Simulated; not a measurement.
Some values are withheld and marked by numbers in brackets.

```
λ, α²F and ρ(T) of YAlB in the AlB2 type
1.0
     3.77619    0.00000    0.00000
    -1.88810    3.27028    0.00000
     0.00000    0.00000    4.07365
Y B Al
1 1 1
Direct
  0.00000 0.00000 0.00000
  0.33333 0.66667 0.50000
  0.66667 0.33333 0.50000
# method: DFT PBE, scalar-relativistic, plane waves, PAW
# program: unnamed code
# settings of one run: cutoff 420 eV, 9×9×8 k-mesh, Methfessel-Paxton occupations, smearing width 0.2 eV, 12×12×12 scattering mesh, 3×3×2 q-mesh
# cost: 9 runs, 14 min in all on 4 threads of Arm Neoverse V1, shared host (the runs of this entry)
# notes: The structure was built from a prototype and need not be the compound’s stable phase. The program’s warnings: eigensolver not converged. The resistivity is not converged: the component that moves most changes by 53 % between the two finest meshes at 300 K. The structure is a hand-built model. In the run quoted no mode is imaginary at the wavevectors of the 3×3×2 mesh; wavevectors off that mesh are interpolated. Only scattering by harmonic phonons counts; impurities, grain boundaries and thermal expansion are left out. The structure was built by hand as an ordered model, and its stability against other phases was not tested.
# run: PBE, q 3×3×2, k 9×9×8, scattering 12×12×12
# coupling constant λ: [1]
# log mean phonon energy ħω_log: 23.4 meV
# states at the Fermi level: 0.616 states/eV/spin/cell
# resistivity at 300 K: 23.5, 23.5, 30.2 μΩ cm (xx, yy, zz)
# Drude plasma energy: 4.52, 4.52, 4.45 eV (xx, yy, zz)
# resistivity times mean free path: 14.0, 14.0, 14.3 × 10⁻¹⁶ Ω m² (xx, yy, zz)
# change between its two finest scattering meshes: λ 10 %, resistivity at 300 K 53 %
# time of that run: 4.9 min
```

**Question.** What are the withheld values?

[1] coupling constant λ (YAlB in the AlB2 type): 0.450. On the last rung that gave a resistivity at the base settings (q 3×3×2, k 9×9×8, scattering 12×12×12), YAlB in the AlB2 type has λ = 0.45 and a phonon-limited resistivity of 25.7 μΩ cm at 300 K.

[Logs are printed without paths, hosts, clocks, repeated set-up lines and the standing remarks that a program may print on its own settings, such as how far it seeks lower states.]

[Hosts, paths, dates, database ids (printed as entryN), source tags and the programs' standing remarks are cut or masked in the printed files.]
